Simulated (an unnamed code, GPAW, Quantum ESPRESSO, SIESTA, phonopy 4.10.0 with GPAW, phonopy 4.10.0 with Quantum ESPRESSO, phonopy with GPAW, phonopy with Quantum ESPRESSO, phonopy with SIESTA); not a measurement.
# SiTe (F-43m): bases and programs for finite displacements

Aim: the phonons of SiTe (F-43m) from the forces of several programs and bases.

Method: DFT PBE, plane waves, GBRV ultrasoft pseudopotentials (first level), in Quantum ESPRESSO 7.5.

This is a report of a sequence of runs, with most program output left out.

The structure was built from a prototype and need not be the compound's stable phase.

## Step 1: Starting point

Symmetry: F-43m, No. 216, cubic system. Conventional cell: a = 6.694 Å, b = 6.694 Å, c = 6.694 Å, α = 90.00°, β = 90.00°, γ = 90.00°. Nearest to Si lie 4 Te at 2.90 Å. Nearest to Te lie 4 Si at 2.90 Å. Farther neighbours and most contacts between anions are not listed.

## Step 2: A first look

A cheap run with smearing and empty bands tells whether the crystal has a gap, which sets the smearing width and the k meshes later on.

This step: DFT PBE, scalar-relativistic, plane waves, PAW; PAW set soft_1 (unnamed code).

File input.yaml:

```yaml
crystal:
  lattice:
    - [0.0, 3.34681, 3.34681]
    - [3.34681, 0.0, 3.34681]
    - [3.34681, 3.34681, 0.0]
  atoms:
    - { symbol: Si, position: [0.0, 0.0, 0.0] }
    - { symbol: Te, position: [0.75, 0.75, 0.75] }
kpoints:
  mp_grid: { grid: [6, 6, 6] }
hamiltonian:
  xc: pbe
  pseudopotentials: { kind: paw, paw: { folder: soft_1 } }
scf:
  occupations: { method: gaussian, width: 0.1 }
output:
  forces: true
  stress: true
  eigenvalues: true
```

Started as:

```
$ dft run input.yaml --threads 4 --pin off --max-ram 17408MiB --backend cpu --events-out ev --progress --plain --runs-dir out
```

Wall time 0.74 s (4 threads of Arm Neoverse V1, shared host); peak memory 0.31 GiB; 2.3 s of CPU time.

Worked out from the results:

```
pressure          : -1.273 GPa
volume per atom   : 37.49 Å³
gap on the k-mesh : 0 eV
```

No gap opens on this mesh, so smearing is kept; the start stands at -1.3 GPa.

## Step 3: Relaxing the cell, Quantum ESPRESSO PBE

A level has its own equilibrium cell, which is sought here; levels that aren't relaxed below take the first one's cell. Plane waves with GBRV ultrasoft potentials: the basis doesn't move with the atoms and converges with the cutoff.

This step: DFT PBE, plane waves, GBRV ultrasoft pseudopotentials (Quantum ESPRESSO 7.5).

File relax.py:

```python
import os
import numpy as np
from ase.io import read, write
from ase.calculators.espresso import Espresso, EspressoProfile
from ase.constraints import FixSymmetry
from ase.optimize import BFGS
from ase.filters import FrechetCellFilter

def calculator(label):
    return Espresso(profile=EspressoProfile(command='mpirun -n 4 pw.x -nk 4', pseudo_dir=os.path.abspath('pseudo')), directory=label,
                    pseudopotentials={'Si': 'Si.upf', 'Te': 'Te.upf'}, kpts=(12, 12, 12),
                    input_data=dict(ecutwfc=54.0, ecutrho=324.0, occupations='smearing', smearing='fd', degauss=0.00735, conv_thr=1e-10,
                                    mixing_beta=0.7, electron_maxstep=200, tprnfor=True, tstress=True))

atoms = read('POSCAR')
atoms.set_constraint(FixSymmetry(atoms, symprec=1e-3))
atoms.calc = calculator('relax')
opt = BFGS(FrechetCellFilter(atoms), trajectory='relax.traj')
if not opt.run(fmax=0.002, steps=80):
    raise RuntimeError('relaxation not converged')
print('cell', atoms.cell.cellpar().round(4), 'volume per atom', round(atoms.get_volume() / len(atoms), 4))
```

File POSCAR:

```
Si Te
 1.0000000000000000
     0.0000000000000000    3.3468100000000001    3.3468100000000001
     3.3468100000000001    0.0000000000000000    3.3468100000000001
     3.3468100000000001    3.3468100000000001    0.0000000000000000
 Si  Te 
   1   1
Direct
  0.0000000000000000  0.0000000000000000 -0.0000000000000000
  0.7500000000000000  0.7500000000000000  0.7500000000000001
```

Started as:

```
$ python relax.py
```

The steps of the relaxation:

```tsv
step	energy less that of the first step (eV)	volume (Å³)
1	0.0000	74.98
2	-0.0051	74.41
3	-0.0229	70.19
4	-0.0230	70.36
```

```tsv
conventional cell, symmetrised	before	after	change
a (Å)	6.694	6.553	-2.1 %
b (Å)	6.694	6.553	-2.1 %
c (Å)	6.694	6.553	-2.1 %
volume (Å³/atom)	37.49	35.18	-6.2 %
```

The relaxed structure:

```xyz
2
Lattice="0.0000 3.2767 3.2767 3.2767 0.0000 3.2767 3.2767 3.2767 0.0000" Properties=species:S:1:pos:R:3 pbc="T T T"
Si    0.0000    0.0000    0.0000
Te    4.9151    4.9151    4.9151
```

Numbers from this step:

- volume per atom: 35.18 Å³

The cutoff is raised for this step, since the stress converges more slowly than the forces and a low one would shrink the cell.

## Step 4: Displaced cells, Quantum ESPRESSO PBE (own cell)

Moving one atom of a 2×2×2 supercell by 0.02 Å and reading all forces gives a row of force constants; symmetry keeps the number of cells small.

File forces.py:

```python
import os
import numpy as np
from ase.io import read, write
from ase.calculators.espresso import Espresso, EspressoProfile
from glob import glob

def calculator(label):
    return Espresso(profile=EspressoProfile(command='mpirun -n 4 pw.x -nk 4', pseudo_dir=os.path.abspath('pseudo')), directory=label,
                    pseudopotentials={'Si': 'Si.upf', 'Te': 'Te.upf'}, kpts=(5, 5, 5),
                    input_data=dict(ecutwfc=40.0, ecutrho=240.0, occupations='smearing', smearing='fd', degauss=0.00735, conv_thr=1e-10,
                                    mixing_beta=0.7, electron_maxstep=200, tprnfor=True, tstress=False))

forces = []
for name in sorted(glob('POSCAR-*')):
    atoms = read(name, format='vasp')
    atoms.calc = calculator(name.replace('POSCAR', 'disp'))
    forces.append(atoms.get_forces())
    print(name, 'energy', round(atoms.get_potential_energy(), 6), 'eV  largest force', round(float(abs(forces[-1]).max()), 5), 'eV/A', flush=True)
np.save('forces.npy', np.array(forces))
```

File POSCAR:

```
Si Te
 1.0000000000000000
     0.0000000000000000    3.2767310999999988    3.2767311000000006
     3.2767310999999992    0.0000000000000000    3.2767311000000006
     3.2767311000000001    3.2767310999999997    0.0000000000000000
 Si  Te 
   1   1
Direct
  0.0000000000000000 -0.0000000000000000  0.0000000000000000
  0.7500000000000001  0.7499999999999999  0.7499999999999999
```

File displace.py:

```python
import phonopy
from phonopy.interface.calculator import read_crystal_structure, write_supercells_with_displacements

cell, info = read_crystal_structure('POSCAR', interface_mode='vasp')
ph = phonopy.Phonopy(cell, supercell_matrix=[2, 2, 2], primitive_matrix='P')
ph.generate_displacements(distance=0.02)
write_supercells_with_displacements('vasp', ph.supercell, ph.supercells_with_displacements)
ph.save('phonopy_disp.yaml')
print(len(ph.supercells_with_displacements), 'displaced supercells of', len(ph.supercell), 'atoms')
```

Started as:

```
$ python displace.py
$ python forces.py
```

The largest force components lie between 0.013 and 0.032 eV/Å. The forces are taken at 40 Ry, well under the cutoff of the relaxation, so they carry a larger basis error.

## Step 5: Force constants by phonopy, Quantum ESPRESSO PBE (own cell)

Forces over shifts give the constants, symmetry fills in the rest, and the drift of the forces is removed so that the acoustic modes vanish at Γ. Only wavevectors that fit the supercell are exact.

File phonons.py:

```python
import numpy as np
import phonopy

ph = phonopy.load('phonopy_disp.yaml', produce_fc=False, is_nac=False)
f = np.load('forces.npy')
ph.forces = f - f.mean(axis=1, keepdims=True)
ph.produce_force_constants()
ph.symmetrize_force_constants()
ph.run_mesh([2, 2, 2], is_gamma_center=True)
for q, w, x in zip(ph.mesh.qpoints, ph.mesh.weights, ph.mesh.frequencies):
    print('q', np.round(q, 4), 'weight', w, 'THz', np.round(x, 3))
ph.run_mesh([15, 15, 15], is_gamma_center=True)
ph.run_thermal_properties(temperatures=[100, 300], cutoff_frequency=0.05)
for t, F, S, C in zip(*ph.thermal_properties.thermal_properties):
    print(f'T {t:.0f} K  F {F:.3f} kJ/mol  S {S:.3f} J/K/mol  Cv {C:.3f} J/K/mol')
```

Started as:

```
$ python phonons.py
```

Worked out from the results:

- share of modes beyond 3i cm⁻¹ on the dense interpolated mesh: 0.3196
- lowest frequency on the path: -51.95 cm⁻¹
- highest optical zone-centre mode (no LO-TO term): 175.9 cm⁻¹
- lowest optical zone-centre mode: 175.9 cm⁻¹
- lowest mode on the q mesh (acoustic ones at the zone centre apart): -50.89 cm⁻¹

No LO-TO term; unit eigenvectors of the mass-weighted matrix. The modes at Γ (shares of kinetic energy by element, %):

```tsv
mode	frequency (cm⁻¹)	symmetry	Si %	Te %
1	0.0	T2	18	82
2	0.0	T2	18	82
3	0.0	T2	18	82
4	175.9	T2	82	18
5	175.9	T2	82	18
6	175.9	T2	82	18
```

Displacements in mode 4 (175.9 cm⁻¹), the largest set to 1:
```
Si1  1.00  0.00  0.00
Te2 -0.22  0.00  0.00
```

Frequencies (cm⁻¹) at each irreducible wavevector; negative means imaginary. Frequencies by wavevector:

```tsv
q (fractions)	star	mode 1	mode 2	mode 3	mode 4	mode 5	mode 6
0 0 0	1	0	0	0	175.9	175.9	175.9
-0.5 0 0	4	-19.57	-19.57	29.15	158.9	158.9	198.2
-0.5 -0.5 0	3	-50.89	-50.89	67.34	102	102	141.4
```

Phonopy, no LO-TO term. The phonon branches at the labelled points (cm⁻¹):

```tsv
point	branch 1	branch 2	branch 3	branch 4	branch 5	branch 6
Γ	0	0	0	176	176	176
halfway	-27	-27	57	156	156	169
X	-51	-51	67	102	102	141
halfway	-49	-47	61	105	114	143
U	-42	-38	50	116	138	148
jump to K	-42	-38	50	116	138	148
halfway	-22	-4	46	160	165	178
Γ	0	0	0	176	176	176
halfway	-15	-15	46	168	168	183
L	-20	-20	29	159	159	198
halfway	-37	-6	32	139	149	173
W	-52	22	39	122	137	139
halfway	-52	-38	56	113	117	144
X	-51	-51	67	102	102	141
```

Phonopy on the run's constants, 15x15x15 mesh, Gaussian sigma 2.0 cm-1. Table of phonon density of states by wavenumber; read off at these points; values in 1/cm⁻¹/cell:

```tsv
wavenumber (cm⁻¹)	Si	Te
-60.0	0	0
-55.0	4.3e-5	0.00181
-50.0	7.8e-4	0.0262
-45.0	0.00170	0.0349
-40.0	0.00226	0.0327
-35.0	0.00303	0.0363
-30.0	0.00462	0.0413
-25.0	0.00559	0.0438
-20.0	0.00729	0.0501
-15.0	0.00567	0.0410
-10.0	0.00360	0.0272
-5.0	0.00174	0.0126
0.0	6.4e-4	0.00487
5.0	9.6e-5	6.8e-4
10.0	3.8e-4	0.00416
15.0	3.3e-4	0.00370
20.0	2.9e-4	0.00291
25.0	5.7e-5	7.5e-4
30.0	7.0e-4	0.0142
35.0	0.00136	0.0325
40.0	0.00175	0.0362
45.0	0.00233	0.0397
45.9	0.00243	0.0405
50.0	0.00203	0.0300
55.0	0.00127	0.0181
60.0	7.4e-4	0.0121
65.0	2.1e-4	0.00547
70.0	1.2e-6	2.9e-4
75.0	0	0
80.0	0	0
85.0	0	0
90.0	0	0
95.0	0	0
100.0	3.9e-4	0
105.0	0.00331	5.8e-5
110.0	0.00699	1.8e-4
115.0	0.0122	5.8e-4
120.0	0.0181	0.00107
125.0	0.0206	0.00160
130.0	0.0249	0.00197
135.0	0.0250	0.00241
140.0	0.0364	0.00304
145.0	0.0541	0.00433
150.0	0.0575	0.00531
155.0	0.0626	0.00666
156.7	0.0642	0.0071
160.0	0.0565	0.00654
165.0	0.0409	0.00485
170.0	0.0406	0.00407
175.0	0.0352	0.00326
177.4	0.0383	0.00268
180.0	0.0291	0.00146
185.0	0.0127	4.1e-4
190.0	0.00948	2.8e-4
195.0	0.00468	1.4e-4
200.0	4.3e-4	9.4e-6
205.0	5.9e-7	0
```

The thermal lines of the log leave the imaginary modes out and are not taken as results.

The lowest mode on the 2×2×2 mesh, acoustic ones at Γ apart, is imaginary, 51i cm⁻¹.

## Step 6: Forces on displaced supercells, GPAW PBE dzp

Atomic orbitals (dzp) on a grid make a smaller and less complete basis than plane waves.

This step: DFT PBE, scalar-relativistic, numerical atomic orbitals (dzp), GPAW PAW setups (GPAW 26.7.0).

File forces.py:

```python
import os
import numpy as np
from ase.io import read, write
from gpaw import GPAW, FermiDirac
from glob import glob
from ase.parallel import parprint, world

def calculator(label):
    return GPAW(mode='lcao', basis='dzp', h=0.14, xc='PBE', kpts={'size': (5, 5, 5), 'gamma': True},
                occupations=FermiDirac(0.1), convergence={'density': 1e-7}, maxiter=200, txt=label + '.txt')

forces = []
for name in sorted(glob('POSCAR-*')):
    atoms = read(name, format='vasp')
    atoms.calc = calculator(name.replace('POSCAR', 'disp'))
    forces.append(atoms.get_forces())
    parprint(name, 'energy', round(atoms.get_potential_energy(), 6), 'eV  largest force', round(float(abs(forces[-1]).max()), 5), 'eV/A', flush=True)
if world.rank == 0:
    np.save('forces.npy', np.array(forces))
```

POSCAR is that of step 4.

displace.py is that of step 4.

Started as:

```
$ python displace.py
$ mpirun -n 4 gpaw python forces.py
```

Numbers from this step:

| Item | Value |
| --- | --- |
| net force left over, by displaced cell | 0.002, 9.60e-4 eV/Å |

The largest force components lie between 0.015 and 0.034 eV/Å.

## Step 7: From forces to phonons, GPAW PBE dzp

phonons.py is that of step 5.

Started as:

```
$ python phonons.py
```

Worked out from the results:

```
share of modes beyond 3i cm⁻¹ on the dense interpolated mesh       : 0.332
lowest frequency on the path                                       : -59.65 cm⁻¹
highest optical zone-centre mode (no LO-TO term)                   : 180.8 cm⁻¹
lowest optical zone-centre mode                                    : 180.8 cm⁻¹
lowest mode on the q mesh (acoustic ones at the zone centre apart) : -58.18 cm⁻¹
```

No LO-TO term; unit eigenvectors of the mass-weighted matrix. Modes at Γ, with each element's share of the kinetic energy:

```tsv
mode	frequency (cm⁻¹)	symmetry	Si %	Te %
1	0.0	T2	18	82
2	0.0	T2	18	82
3	0.0	T2	18	82
4	180.8	T2	82	18
5	180.8	T2	82	18
6	180.8	T2	82	18
```

Frequencies (cm⁻¹) at each irreducible wavevector; negative means imaginary. Frequencies by wavevector:

```tsv
q (fractions)	star	mode 1	mode 2	mode 3	mode 4	mode 5	mode 6
0 0 0	1	0	0	0	180.8	180.8	180.8
-0.5 0 0	4	-30.23	-30.23	32.31	166.6	166.6	209.9
-0.5 -0.5 0	3	-58.18	-58.18	71.18	107.4	107.4	143.6
```

Phonopy, no LO-TO term. The phonon branches at the labelled points (cm⁻¹):

```tsv
point	branch 1	branch 2	branch 3	branch 4	branch 5	branch 6
Γ	0	0	0	181	181	181
halfway	-32	-32	60	162	162	174
X	-58	-58	71	107	107	144
halfway	-56	-54	64	111	121	146
U	-49	-46	52	121	146	153
jump to K	-49	-46	52	121	146	153
halfway	-30	-16	49	166	173	186
Γ	0	0	0	181	181	181
halfway	-22	-22	49	174	174	191
L	-30	-30	32	167	167	210
halfway	-45	-21	33	146	156	183
W	-60	12	39	130	142	145
halfway	-59	-45	59	120	123	147
X	-58	-58	71	107	107	144
```

Phonopy on the run's constants, 15x15x15 mesh, Gaussian sigma 2.1 cm-1. The phonon density of states by wavenumber; read off at these points; values in 1/cm⁻¹/cell:

```tsv
wavenumber (cm⁻¹)	Si	Te
-60.0	3.6e-4	0.0107
-50.0	0.00221	0.0340
-40.0	0.00437	0.0386
-30.0	0.00771	0.0522
-20.0	0.00468	0.0340
-10.0	0.00114	0.00651
0.0	7.0e-5	4.4e-4
10.0	3.7e-6	5.1e-5
20.0	1.3e-4	6.3e-4
30.0	4.6e-4	0.00874
40.0	0.00153	0.0332
47.8	0.00232	0.0369
50.0	0.00235	0.0355
60.0	0.00104	0.0138
70.0	1.0e-4	0.00292
80.0	0	0
90.0	0	0
100.0	0	0
110.0	0.00275	5.9e-5
120.0	0.00930	4.7e-4
130.0	0.0200	0.00172
140.0	0.0238	0.00246
150.0	0.0477	0.00419
160.0	0.0556	0.00655
164.6	0.0611	0.00771
170.0	0.0453	0.00597
180.0	0.0355	0.00333
190.0	0.0200	8.1e-4
200.0	0.00951	3.3e-4
210.0	0.00129	4.4e-5
220.0	0	0
```

The thermal lines of the log leave the imaginary modes out and are not taken as results.

The highest mode goes from 198 cm⁻¹ in the first level to 210 cm⁻¹ in the same cell.

## Step 8: The two compared: Quantum ESPRESSO PBE GBRV ultrasoft 40 (own cell) and GPAW PBE dzp

Modes are matched by rank at each shared wavevector, so modes of unlike symmetry can be paired where their order differs.

Worked out from the results:

| Item | Value |
| --- | --- |
| root-mean-square difference | 7.06 cm⁻¹ |
| largest difference | 11.7 cm⁻¹ |
| root-mean-square difference on the path | 6.9 cm⁻¹ |
| largest difference on the path | 27.3 cm⁻¹ |

The 12 of 15 modes that differ most. Frequencies side by side:

```tsv
q (reciprocal lattice)	mode	Quantum ESPRESSO PBE GBRV ultrasoft 40 (own cell) (cm⁻¹)	GPAW PBE dzp (cm⁻¹)
0 0 0	4	175.9	180.8
0 0 0	5	175.9	180.8
0 0 0	6	175.9	180.8
-0.5 0 0	1	-19.57	-30.23
-0.5 0 0	2	-19.57	-30.23
-0.5 0 0	4	158.9	166.6
-0.5 0 0	5	158.9	166.6
-0.5 0 0	6	198.2	209.9
-0.5 -0.5 0	1	-50.89	-58.18
-0.5 -0.5 0	2	-50.89	-58.18
-0.5 -0.5 0	4	102	107.4
-0.5 -0.5 0	5	102	107.4
```

Lines: Quantum ESPRESSO PBE GBRV ultrasoft 40 (own cell). The phonon branches at the labelled points (cm⁻¹):

(Unchanged from step 5.)

The same for GPAW PBE dzp:

```tsv
point	branch 1	branch 2	branch 3	branch 4	branch 5	branch 6
Γ	0	0	0	181	181	181
X	-58	-58	71	107	107	144
U	-49	-46	52	121	146	153
K	-49	-46	52	121	146	153
Γ	0	0	0	181	181	181
L	-30	-30	32	167	167	210
W	-60	12	39	130	142	145
X	-58	-58	71	107	107	144
```

Differences on the mesh leave out the acoustic modes at Γ and count each listed wavevector once.

The largest difference on the solved modes is 11.7 cm⁻¹, 5.9 % of the first level's highest frequency, between 198 and 210 cm⁻¹ as paired by rank; along the path, away from Γ and branch by branch, the interpolated bands part by up to 27 cm⁻¹.

## Step 9: All levels side by side

Results are set side by side.

No LO-TO term in any row. Ladder, by row:

```tsv
level	volume (Å³/atom)	highest (cm⁻¹)	mean of the real modes (cm⁻¹)	deepest imaginary point, path included (cm⁻¹; 0: none)	zero-point energy (eV/cell)	supercell
Quantum ESPRESSO PBE GBRV ultrasoft 40 (own cell)	35.18	198.2	124.2	-52	–	2x2x2
GPAW PBE dzp	35.18	209.9	131.3	-59.6	–	2x2x2
```

The highest mode spans 198.2 to 209.9 cm⁻¹ over the rows.

## Step 10: Summary of results

- space group after relaxation: F-43m
- highest optical zone-centre mode (no LO-TO term) (first level): 175.9 cm⁻¹
- lowest mode on the q mesh (acoustic ones at the zone centre apart) (first level): -50.9 cm⁻¹
- highest frequency, Quantum ESPRESSO PBE GBRV ultrasoft 40 (own cell): 198.2 cm⁻¹
- highest frequency, GPAW PBE dzp: 209.9 cm⁻¹

**Reading.** In the first level's cell, GPAW PBE dzp misses Quantum ESPRESSO PBE GBRV ultrasoft 40 by 3.6 % of its highest frequency (root mean square). With Quantum ESPRESSO PBE, SiTe is unstable, with a mode at 51i cm⁻¹, and its spectrum reaches 198 cm⁻¹. Imaginary modes count as negative numbers here; near zero a small change of the force constants moves a frequency far, so these shares overstate differences in soft modes and another measure could rank the levels otherwise. Where modes are paired by rank, a crossing of modes can hide larger changes than these shares show. Run on this crystal but set aside and not shown: SIESTA PBE DZP (a faulty published potential; it missed the first level by 13 % in the root mean square). Left out of this account: PBE with numerical atomic orbitals (DZP), PseudoDojo NC converted to PSML, since a potential file or the pair correction is known to be faulty here. What is said of the levels holds for those shown. These are harmonic frequencies at zero temperature: anharmonic shifts and linewidths and thermal expansion are left out. Spin-orbit coupling is left out, which can matter for the heavy elements here. The functional closes or nearly closes the gap here, so the crystal was run with smearing as for a metal, whatever it is in nature. The structure is a hypothetical one, built on a prototype. The electrons are smeared by 0.1 eV in the forces, which acts like an electron temperature; in a metal or semimetal, modes can move by several per cent with it and with the k mesh.

[Host names and launcher messages were left out of these logs when they were recorded.]

[Logs are printed without paths, hosts, clocks, repeated set-up lines and the standing remarks that a program may print on its own settings, such as how far it seeks lower states.]

[Hosts, paths, dates, database ids (printed as entryN), source tags and the programs' standing remarks are cut or masked in the printed files.]
